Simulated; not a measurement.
# Quasiparticle gap of WSeTe/WSeTe (multilayer of trigonal-prismatic sheets), part 2 of 2

How far does one-shot GW move the PBEsol gap of WSeTe/WSeTe (multilayer of trigonal-prismatic sheets)?

PBEsol, then G0W0 on it, plane waves, PAW. Known limits of the many-body steps: finite bands, screening cutoff and k mesh; no spin-orbit coupling in G0W0; screening cutoff under 40 eV in some runs.

So far. Step 3 (Bands along the symmetry lines): Over mesh and path the gap is 0.819 eV, from k = Γ to k = (0.200, 0.200, 0.000). The least direct gap found is 1.161 eV, at k = (0.333, 0.333, 0.000). On the 6×6×1 mesh alone the same run gives 0.875 eV, so that mesh misses an edge of PBEsol: 0.875 − 0.819 = +0.056 eV. The program's warnings for this run: xc potential rough in thin density.

**4. G0W0 on the 6×6×1 mesh**

G0W0 replaces the xc potential by a self-energy built once from the orbitals of the start. Levels are corrected in the window of bands that the input names, at points of the mesh.

This step: G0W0 on PBEsol, plane waves, PAW; PAW set soft_1.

Contents of input.yaml:

```yaml
crystal:
  lattice:
    - [3.3381685481, 0.0, 0.0]
    - [-1.6690842741, 2.8909387648, 0.0]
    - [0.0, 0.0, 43.1]
  atoms:
    - { symbol: W, position: [0.3333333333, 0.6666666667, 0.4280270667] }
    - { symbol: Se, position: [0.6666666667, 0.3333333333, 0.4658716823] }
    - { symbol: Te, position: [0.6666666667, 0.3333333333, 0.3844473723] }
    - { symbol: W, position: [0.6666666667, 0.3333333333, 0.5777427497] }
    - { symbol: Se, position: [0.3333333333, 0.6666666667, 0.6155526277] }
    - { symbol: Te, position: [0.3333333333, 0.6666666667, 0.5340792622] }
  periodic: [true, true, false]
kpoints:
  mp_grid: { grid: [6, 6, 1] }
hamiltonian:
  xc: pbesol
  pseudopotentials: { kind: paw, paw: { folder: soft_1 }, xc_functional: pbe }
scf:
  occupations: { method: fixed }
  convergence: { dr2_threshold: 1.0e-10 }
gw:
  n_empty_bands: 494
  ecut_chi: 65.0
  qp_bands: [v2, c2]
  qp_kpoints: band_edges
  screening: { model: contour_deformation }
```

The run is started by

```bash
$ dft run input.yaml --threads 4 --pin off --max-ram 17510MiB --backend cpu --events-out ev --progress --plain --runs-dir out
```

Numbers of over 12 decimals in the logs are rounded to 6 here.

The log of the run:

```text
[...]
Crystal: 6 atoms, lattice volume = 415.934 Å³
Basis set: ecut = 420 eV, 8245 PW (Γ)
Bands: 56, of which v1, the nominal top of the filled ones, is band 46 counted from 1 (45 counted from 0)
Symmetry: 6 space group operations
[...]
k-points: 7 of 36 (time reversal used)
[...]
SCF iter   1: F=—  HF=-45169.456219 eV  |F-HF|=—  |Δ(HF+E_count)|=         —  Δρ=1.79e-2  dr2=5.36e0  ethr=3.10e-3  ⟨swp⟩=6.7  Hψ=1740  notcnv=0  defer=52
[...]
SCF iter  20: F=-45168.546844 eV  HF=-45168.546844 eV  |F-HF|=3.42e-10  |Δ(HF+E_count)|=  1.82e-10  Δρ=4.33e-8  dr2=1.11e-11  ethr=1.00e-12  ⟨swp⟩=24.0  Hψ=2305  notcnv=0
SCF 1 converged in 20 iterations: F = -45168.546844 eV  dr2 = 1.11e-11
[...]
G₀W₀ screening: q 1/7
[... further progress lines ...]
SCF converged after 20 iterations
Free energy (F): -45168.546844 eV
[...]
Internal energy: -45168.546844 eV  (E = F + TS)
E sigma→0 (E₀):  -45168.546844 eV
Fermi energy:    -4.661669 eV
[...]
--- Band table (eV; the first three rows and the last of 7) ---
  k-point 0: bands = [... 42 lower, -5.3868, -5.3868, -5.2930, -4.6617, -2.2155 (-2.2155°), -2.2155 (-2.2155°), -1.5846 (-1.5846°), -1.5846 (-1.5846°), ... 6 higher]
  k-point 1: bands = [... 42 lower, -6.0359, -5.7326, -5.3887, -5.1546, -2.9163, -2.5113, -2.3632, -2.2452, ... 6 higher]
  k-point 2: bands = [... 42 lower, -6.2610, -5.8972, -5.8409, -5.3393, -3.4135, -2.8903, -2.7937, -2.3208, ... 6 higher]
  k-point 6: bands = [... 42 lower, -7.3033, -6.7834, -5.2752, -4.7408, -3.5797, -3.0908, -3.0398, -2.1600, ... 6 higher]
  ° read free of the cell's end (the report's vacuum.weakly_bound_levels)
--- G₀W₀: contour deformation, 7 samples at zero and on the imaginary axis and 1 off it, 36 q-points, 494 empty bands' worth ---
  eigenvalues of the whole cell's RPA ε∞ on this k-mesh (on a slab, of 1 + 4πα/V) = 1.2706, 6.1402, 6.1402; static W/v taken at q = 0 is 0.315782
  gw.qp_kpoints: band_edges: 7 of 7 stored k-points solved, in 1 pass; an edge of the gap read off the rows below is read off those points alone
    ik  band        ε_KS         Σx   Σc(E_QP)       V_xc       Z   E_QP_lin       E_QP  E_QP is
     0    45     -5.2930   -17.4880     1.2036   -16.2182  0.7385    -5.3592    -5.3591  root
     0    46     -4.6617   -18.6453     0.6204   -18.1366  0.7453    -4.5501    -4.5498  root
     0    47     -2.2155   -13.8851    -3.7061   -18.1595  0.7378    -1.6367    -1.6473  root
     0    48     -2.2155   -13.8851    -3.7061   -18.1595  0.7378    -1.6367    -1.6473  root
     1    45     -5.3887   -17.9365     1.2188   -16.6904  0.7492    -5.4161    -5.4160  root
     1    46     -5.1546   -18.4692     1.0882   -17.4123  0.7334    -5.1233    -5.1233  root
     1    47     -2.9163   -12.8240    -3.5600   -16.9026  0.7451    -2.3893    -2.3977  root
     1    48     -2.5113   -13.3902    -3.7618   -17.7384  0.7464    -1.9150    -1.9250  root
     2    45     -5.8409   -18.1067     1.4361   -16.6620  0.7217    -5.8496    -5.8496  root
     2    46     -5.3393   -18.3610     1.3225   -17.0323  0.7459    -5.3456    -5.3456  root
     2    47     -3.4135   -13.3256    -3.6583   -17.5087  0.7418    -2.8812    -2.8887  root
     2    48     -2.8903   -14.9789    -3.8416   -19.4124  0.7278    -2.2877    -2.2983  root
     3    45     -5.6580   -17.4509     1.4434   -15.9142  0.7340    -5.7516    -5.7514  root
     3    46     -5.0569   -17.4682     1.3191   -16.0833  0.7570    -5.1228    -5.1227  root
     3    47     -2.9210   -12.5514    -3.9535   -17.0162  0.7370    -2.4016    -2.4098  root
     3    48     -2.8113   -16.3784    -4.2779   -21.3229  0.7154    -2.1286    -2.1447  root
     4    45     -5.7071   -18.8027     1.1898   -17.6583  0.7365    -5.6617    -5.6617  root
     4    46     -5.1463   -18.7969     1.1696   -17.6694  0.7352    -5.1043    -5.1042  root
     4    47     -3.7871   -13.2102    -3.2430   -16.9394  0.7498    -3.2956    -3.3009  root
     4    48     -3.1894   -13.4709    -3.4923   -17.5156  0.7481    -2.6295    -2.6372  root
     5    45     -5.6020   -17.8027     0.9242   -16.9034  0.7386    -5.5770    -5.5770  root
     5    46     -5.0528   -17.7732     0.8727   -16.9359  0.7390    -5.0174    -5.0174  root
     5    47     -3.3502   -13.9635    -3.6041   -18.0959  0.7390    -2.8143    -2.8221  root
     5    48     -2.8327   -13.7072    -3.6912   -17.9402  0.7417    -2.2832    -2.2910  root
     6    45     -5.2752   -17.6813     0.5412   -17.1986  0.7380    -5.2167    -5.2167  root
     6    46     -4.7408   -17.5691     0.4189   -17.2413  0.7399    -4.6498    -4.6496  root
     6    47     -3.5797   -15.2602    -3.7125   -19.5884  0.7323    -2.9539    -2.9639  root
     6    48     -3.0908   -12.8322    -3.5634   -16.8906  0.7503    -2.5900    -2.5959  root
```

It took 13 min on 4 threads of Arm Neoverse V1, shared host; peak memory 5.9 GiB.

This step gave:

```yaml
bands_summed: 540
plane_waves_in_the_screening_matrix: 489
q_points_in_the_mesh: 36
g0w0_gap_over_the_corrected_points: 1.249 eV
k_of_the_valence_top: 0, 0, 0
k_of_the_conduction_bottom: 0.1667, 0.1667, 0
starting_gap_on_the_mesh: 0.8746 eV
z_at_the_valence_top: 0.7453
z_at_the_conduction_bottom: 0.7498
least_direct_g0w0_gap_over_the_corrected_points: 1.686 eV
```

Over all 7 irreducible mesh points the G0W0 gap is 1.249 eV, from k = Γ to k = (0.167, 0.167, 0.000). The PBEsol gap of this run on the mesh is 0.875 eV. The two states that bound the G0W0 gap lie that far apart at the start, so the correction of the gap is 1.249 − 0.875 = +0.374 eV. The program's warnings for this run: metallic iterate.

Labels follow the order of the start: v1 is the top filled band, c1 the lowest empty one; levels that stay degenerate share a row, the window can cut a multiplet, doubted levels are not marked in this list, bands outside the window were not corrected, and the list may be a part of the corrected levels. The levels before and after the correction (eV, zero at the valence-band top of each column):

```csv
,conduction bottom,valence top
Kohn-Sham,0.87,0.00
G0W0,1.25,0.00
```

|  | level | occupation | energy (eV) |
| --- | --- | --- | --- |
| Kohn-Sham | Γ v2 | 2 | -0.631 |
| Kohn-Sham | Γ v1 | 2 | 0.000 |
| Kohn-Sham | Γ c1-c2 | 0 | 2.446 |
| Kohn-Sham | (0.167 0.167 0) v2 | 2 | -1.045 |
| Kohn-Sham | (0.167 0.167 0) v1 | 2 | -0.485 |
| Kohn-Sham | (0.167 0.167 0) c1 | 0 | 0.875 |
| Kohn-Sham | (0.167 0.167 0) c2 | 0 | 1.472 |
| G0W0 | Γ v2 | 2 | -0.809 |
| G0W0 | Γ v1 | 2 | 0.000 |
| G0W0 | Γ c1-c2 | 0 | 2.903 |
| G0W0 | (0.167 0.167 0) v2 | 2 | -1.112 |
| G0W0 | (0.167 0.167 0) v1 | 2 | -0.554 |
| G0W0 | (0.167 0.167 0) c1 | 0 | 1.249 |
| G0W0 | (0.167 0.167 0) c2 | 0 | 1.913 |

The parts of the quasiparticle energy for the two states that bound the G0W0 gap, in eV on the run's own scale (QP = start + Σx + Σc − Vxc, with Σc at the quasiparticle energy):

```csv
edge,k,band,start,Σx,Σc,Vxc,Z,QP
valence top,Γ,46,−4.662,−18.645,0.620,−18.137,0.745,−4.550
conduction bottom,"(0.167, 0.167, 0.000)",47,−3.787,−13.210,−3.243,−16.939,0.750,−3.301
```

**5. Spin-orbit coupling in PBEsol**

This run has two-component orbitals with spin-orbit coupling.

This step: DFT, PBEsol with spin-orbit coupling, plane waves, PAW; PAW set soft_1.

input.yaml: that of step 4 with these lines changed.

```diff
@@ -15,13 +15,25 @@
   mp_grid: { grid: [6, 6, 1] }
+  band_path:
+    path:
+      - [0.0, 0.0, 0.0]
+      - [0.5, 0.0, 0.0]
+      - [0.3333333333, 0.3333333333, 0.0]
+      - [0.2, 0.2, 0.0]
+    npoints: 1
 hamiltonian:
   xc: pbesol
-  pseudopotentials: { kind: paw, paw: { folder: soft_1 }, xc_functional: pbe }
+  pseudopotentials: { kind: paw_fr, paw: { folder: soft_1 }, xc_functional: pbe }
 scf:
-  occupations: { method: fixed }
-  convergence: { dr2_threshold: 1.0e-10 }
-gw:
-  n_empty_bands: 494
-  ecut_chi: 65.0
-  qp_bands: [v2, c2]
-  qp_kpoints: band_edges
-  screening: { model: contour_deformation }
+  occupations: { method: fermi_dirac, width: 0.02 }
+  n_extra_bands: 12
+magnetization:
+  noncollinear: true
+  spin_orbit: true
+output:
+  eigenvalues: true
+  forces: true
+  stress: true
+  write_density: true
+  write_potential: true
+  elf: true
+  volumetric_format: npy
```

The log of the run:

```text
[...]
non-collinear run that drives no moment, with spin-orbit: no starting moment large enough to seed its density (crystal.atoms[].spin), no starting occupations that ask for one, no magnetisation constraint and no magnetic field, so the semilocal B_xc is pinned to zero
Crystal: 6 atoms, lattice volume = 415.934 Å³
Basis set: ecut = 420 eV, 8245 PW (Γ), exchange–correlation on 48×48×600 points (8 copies of the dense FFT grid, shifted against one another)
Bands: 104, of which v1, the nominal top of the filled ones, is band 92 counted from 1 (91 counted from 0)
Symmetry: 6 space group operations + 6 with time reversal
[...]
k-points: 7 of 36 (time reversal used)
Projection manifold: j_resolved (fully-relativistic pseudo-atomic orbitals)
[...]
SCF iter   1: F=—  HF=-45223.329739 eV  |F-HF|=—  |Δ(HF+E_count)|=         —  Δρ=1.81e-2  dr2=5.14e0  dr2_m=0.00e0 (ungated)  ethr=3.10e-3  |M|=0.00e0 ∫|m|=0.00e0 μB  |m|>n=0.0e0 m-floor=0.0e0 τ_xc=0.0e0  β_m=0.30  ⟨swp⟩=11.6  Hψ=4692  notcnv=0
[...]
spin=Noncollinear: Resta preconditioning applied to the charge; magnetization (m_x, m_y, m_z) channels mix plain (no charge-response kernel on spin).
SCF iter   2: F=—  HF=-45222.702052 eV  |F-HF|=—  |Δ(HF+E_count)|=   6.28e-1  Δρ=1.33e-2  dr2=1.43e0  dr2_m=0.00e0 (ungated)  ethr=3.10e-3  |M|=0.00e0 ∫|m|=0.00e0 μB  |m|>n=0.0e0 m-floor=0.0e0 τ_xc=0.0e0  β_m=0.49  ⟨swp⟩=4.0  Hψ=1100  notcnv=0  defer=42
[...]
site 1: m = (+0.0000, +0.0000, +0.0000) μB, |m| = 0.0000 μB  (R = 1.04 Å)
  site 2: m = (+0.0000, +0.0000, +0.0000) μB, |m| = 0.0000 μB  (R = 1.11 Å)
  site 3: m = (+0.0000, +0.0000, +0.0000) μB, |m| = 0.0000 μB  (R = 1.04 Å)
  site 4: m = (+0.0000, +0.0000, +0.0000) μB, |m| = 0.0000 μB  (R = 1.04 Å)
  site 5: m = (+0.0000, +0.0000, +0.0000) μB, |m| = 0.0000 μB  (R = 1.11 Å)
Free energy (F): -45222.422163 eV
[...]
Internal energy: -45222.422163 eV  (E = F + TS)
E sigma→0 (E₀):  -45222.422163 eV
Fermi energy:    -4.186619 eV
[...]
--- Forces (eV/Å), atoms counted from 1 ---
  atom   1  W      0.00000000     0.00000000    -0.07809993
  atom   2  Se    -0.00000000    -0.00000000    -0.01576487
  atom   3  Te    -0.00000000     0.00000000    -0.14560156
  atom   4  W     -0.00000000     0.00000000     0.11419977
  atom   5  Se     0.00000000     0.00000000     0.10258983
  atom   6  Te     0.00000000    -0.00000000     0.02270913
  max |Σ_I F_I| component: 3.24e-5 eV/Å
--- 2D stress c σ (N/m, compression-positive) ---
        4.357424      -0.000000       0.000000
       -0.000000       4.357424       0.000000
        0.000000       0.000000       0.000000
  P = ½ c Tr σ = 4.3574 N/m
--- Band table (eV; the first three rows and the last of 7) ---
  k-point 0: bands = [... 88 lower, -5.2111, -5.2111, -4.5642, -4.5642, -2.3235 (-2.3235°), -2.3235 (-2.3235°), -2.0882 (-2.0882°), -2.0882 (-2.0882°), ... 8 higher]
  k-point 1: bands = [... 88 lower, -5.3790, -5.3176, -5.1373, -5.0370, -2.9575, -2.8665, -2.5394, -2.4970, ... 8 higher]
  k-point 2: bands = [... 88 lower, -5.8394, -5.7934, -5.2990, -5.2534, -3.5004, -3.2930, -2.8832, -2.8793, ... 8 higher]
  k-point 6: bands = [... 88 lower, -5.4542, -5.0890, -4.8753, -4.5355, -3.6541, -3.5719, -3.1751, -3.0386, ... 8 higher]
  ° read free of the cell's end (the report's vacuum.weakly_bound_levels)
[key lines of the parts left out:]
SCF converged after 12 iterations
Magnetization: |M| = 0.0000 μB,  M = (+0.0000, +0.0000, +0.0000) μB
```

It took 67 s on 4 threads; peak memory 3.2 GiB; 4.4 min of CPU time.

This step gave:

| Quantity | Value |
| --- | --- |
| gap | 0.6232 eV |
| valence top at | K |
| conduction bottom at | k = (0.200, 0.200, 0.000) |
| least direct gap | 0.8814 eV |
| cell height | 43.1 Å |
| thickness between outer atoms | 9.961 Å |
| ionisation potential (top face) | 5.135 eV |
| electron affinity (top face) | 4.512 eV |

Over mesh and listed points the gap is 0.623 eV, from k = (0.333, 0.333, 0.000) to k = (0.200, 0.200, 0.000). The least direct gap found is 0.881 eV, at k = (0.333, 0.333, 0.000). PBEsol+SOC against PBEsol: 0.623 − 0.819 = −0.196 eV. Mesh, set of files and cutoff are the same, but the valence top lies at another k point, so this need not be the shift of one pair of states. The spin-orbit run sees mesh and listed points alone, so its gap is an upper bound: the coupling can move an edge off these points, the more so as this crystal has no centre of inversion, and the change over the zone, its sign included where it is small, is not known. The program's warnings for this run: xc potential rough in thin density.

**6. Side by side**

Each gap is the least one over the points named; times are wall times on shared hosts, not benchmarks. A G0W0 time includes the run's own self-consistent start. Runs with listed points see these and the mesh alone, so an edge that moves elsewhere is missed. Rows marked * are further runs, not shown as steps, whose inputs differ from the G0W0 step on the same start in the columns given; solver thresholds can differ too.

```
       level   mesh       files, cutoff  bands summed, screening                         points  gap (eV)            valence top      conduction bottom  least direct gap (eV)     time
      PBEsol  6×6×1  soft_1 PAW, 420 eV                        -                  mesh and path     0.819                      Γ  (0.200, 0.200, 0.000)                  1.161     18 s
  PBEsol+SOC  6×6×1  soft_1 PAW, 420 eV                        -         mesh and listed points     0.623  (0.333, 0.333, 0.000)  (0.200, 0.200, 0.000)                  0.881     67 s
G0W0@PBEsol*  6×6×1  soft_1 PAW, 420 eV               250, 36 eV  all 7 irreducible mesh points     1.201                      Γ  (0.167, 0.167, 0.000)                  1.714  2.5 min
 G0W0@PBEsol  6×6×1  soft_1 PAW, 420 eV               540, 65 eV  all 7 irreducible mesh points     1.249                      Γ  (0.167, 0.167, 0.000)                  1.686   13 min
```

**7. What came out**

```
PBEsol gap over mesh and path                      : 0.819 eV, from k = Γ to k = (0.200, 0.200, 0.000)
G0W0@PBEsol gap over all 7 irreducible mesh points : 1.249 eV, from k = Γ to k = (0.167, 0.167, 0.000)
PBEsol+SOC gap over mesh and listed points         : 0.623 eV
GW settings                                        : 6×6×1 mesh, 494 empty bands, screening to 65 eV, PAW set soft_1 files
known limits                                       : finite bands, screening cutoff and k mesh; no spin-orbit coupling in G0W0; screening cutoff under 40 eV in some runs
```

Over all 7 irreducible mesh points the G0W0 gap is 1.249 eV, from k = Γ to k = (0.167, 0.167, 0.000). The PBEsol gap of this run on the mesh is 0.875 eV. The two states that bound the G0W0 gap lie that far apart at the start, so the correction of the gap is 1.249 − 0.875 = +0.374 eV. The valence state moves by −4.550 − (−4.662) = +0.112 eV and the conduction state by −3.301 − (−3.787) = +0.486 eV, on the run's own scale; with 250 bands the edge states move by +0.454 and +0.781 eV, so the split between the edges depends on the bands and cutoff. Over mesh and path, PBEsol puts the conduction bottom at k = (0.200, 0.200, 0.000), where no G0W0 correction was computed. The G0W0 gap over the whole zone is therefore not known from this run; at its settings it can only be equal to or under the 1.249 eV found, and no correction is carried over from another point. For the start itself the gap is 0.819 eV over mesh and path and 0.875 eV on the mesh of the G0W0 run. From 250 bands and 36 eV to 540 bands and 65 eV the gap moves by 1.249 − 1.201 = +0.048 eV; bands and screening cutoff rise together, so their parts are not told apart. Two runs can't test a law of convergence, so the limit is not known. PBEsol+SOC against PBEsol: 0.623 − 0.819 = −0.196 eV. Mesh, set of files and cutoff are the same, but the valence top lies at another k point, so this need not be the shift of one pair of states. The spin-orbit run sees mesh and listed points alone, so its gap is an upper bound: the coupling can move an edge off these points, the more so as this crystal has no centre of inversion, and the change over the zone, its sign included where it is small, is not known. What spin-orbit coupling does to the G0W0 levels was not computed, so no sum with the G0W0 gap is formed. For the G0W0 step: the program's warnings for this run: metallic iterate. For the further run with 250 bands on the 6×6×1 mesh, the program warns: metallic iterate. The G0W0 runs are scalar-relativistic. No pair of G0W0 runs that differ in the mesh alone is shown (6×6×1 is a supercell whose nearest images lie 20 Å apart), so the error from the mesh is not known here. G0W0 is shown with one set of atomic data (soft_1 PAW), so the error from the files is not known here. A screening cutoff under 40 eV is crude: G0W0@PBEsol with 250 bands at 36 eV.

[Paths, hosts, dates, memory and timing lines, banners, echoed tables and standing remarks are left out of the program output.]

[Logs are printed without paths, hosts, clocks, repeated set-up lines and the standing remarks that a program may print on its own settings, such as how far it seeks lower states.]

[Runs of the session that timed out or met a known fault of the program may be left out.]

[Cells called generated may have been cut or substituted from an entry of the Crystallography Open Database or the Materials Project.]

[Hosts, paths, dates, database ids (printed as entryN), source tags and the programs' standing remarks are cut or masked in the printed files.]
